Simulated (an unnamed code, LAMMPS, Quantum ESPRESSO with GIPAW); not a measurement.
# Reading the 29Si spectrum of a model borosilicate glass

The model is a borosilicate glass of 29 atoms, Si3B2Li10O14, relaxed by DFT. Its 29Si parameters were calculated by GIPAW (PBE, shifts against TMS).

Simulated spectrum: 29Si MAS at 10 kHz, 9.4 T (79.6 MHz), lines broadened by 2 ppm; rigid lattice, with dipolar and J couplings left out.

δ (ppm), intensity and a bar:
```
    -61.6       0.00 
    -62.7       0.00 
    -63.9       0.00 
    -65.0       0.01 
    -66.2       0.01 
    -67.3       0.02 #
    -68.5       0.09 ###
    -69.6       0.57 #################
    -70.5       0.98 #############################
    -70.8       0.93 ############################
    -71.9       0.26 ########
    -73.0       0.04 #
    -74.2       0.02 
    -75.3       0.01 
    -76.5       0.01 
    -77.6       0.00 
    -78.8       0.01 
    -79.9       0.01 
    -81.1       0.00 
    -82.2       0.01 
    -83.3       0.01 
    -84.5       0.02 
    -85.6       0.05 #
    -86.8       0.32 ##########
    -87.9       0.98 #############################
    -88.1       1.00 ##############################
    -89.1       0.53 ################
    -90.2       0.12 ###
    -91.4       0.33 ##########
    -92.5       0.98 #############################
    -92.7       1.00 ##############################
    -93.7       0.52 ################
    -94.8       0.08 ##
    -95.9       0.02 #
    -97.1       0.01 
    -98.2       0.01 
    -99.4       0.00 
   -100.5       0.00 
   -101.6       0.00
```

Well-separated maxima, weaker and overlapping ones left out (ppm: height): -70.5: 0.98, -88.1: 1.00, -92.7: 1.00.

```tsv
line	δ_iso (ppm)	span on the shift scale (ppm)
1	-70.5	82.3
2	-88.1	57.5
3	-92.7	53.1
```

Q: Sort the Si atoms by their surroundings.

In the model: Q1: line 1; Q2: line 2; Q3: line 3. Some classes lie closer than the error of the calculation, or overlap, so these parameters alone don't settle every line.

```tsv
atom	surroundings	further	mean bond (Å)	bridge angle (°)	δ_iso (ppm)
Si3	Q1	next 1 B	1.654	128	-70.5
Si1	Q2	next 1 B, 1 Si	1.653	152	-88.1
Si2	Q3	next 2 B, 1 Si	1.642	143	-92.7
```

The mean 29Si shift falls with the number of bridging anions, by 5 to 18 ppm per bridge from Q1 to Q3, the order on which Qn assignments rest, though with so few atoms angles weigh in as well. The shares of structural units belong to this one small cell, cooled at 50 K/ps, and are not those of a real glass. The cell's shape was held, which leaves principal stresses that differ by up to 5.6 GPa. The response used a single k-point, (¼, ¼, ¼). In tests on three oxide cells of about 25 atoms that left errors of 1 to 3.5 ppm on Si and Al, under 1 ppm on B, Li and H and 5 to 12 ppm on O (r.m.s., against a shifted 2×2×2 mesh); other nuclei were not tested. Spans missed by up to 10 ppm on Si and Al and by tens of ppm on O, so none are given for anions. The reference line of 29Si has a scatter of 1.5 ppm.

Measured cost of this study's runs, whether or not they are used above (PBE, Li10Si3B2O14, 29 atoms, k-mesh 1×1×1, cutoff 50 Ry), all on 4 MPI ranks of Arm Neoverse V2, shared host:

| program | run | wall time |
| --- | --- | --- |
| Quantum ESPRESSO's pw.x | SCF | 48 s |
| Quantum ESPRESSO's gipaw.x | NMR shieldings | 5.4 min |

Each time is that of one step. Some steps read the files of earlier runs, which need not all be listed here.

[Logs are printed without paths, hosts, clocks, repeated set-up lines and the standing remarks that a program may print on its own settings, such as how far it seeks lower states.]

[Hosts, paths, dates, database ids (printed as entryN), source tags and the programs' standing remarks are cut or masked in the printed files.]

[Where a shifted k mesh is named, it is that of the shielding runs; field gradients and relaxations by the unnamed code can have run on the unshifted mesh.]

[This study's Quantum ESPRESSO runs used a patched development version (8.0dev).]
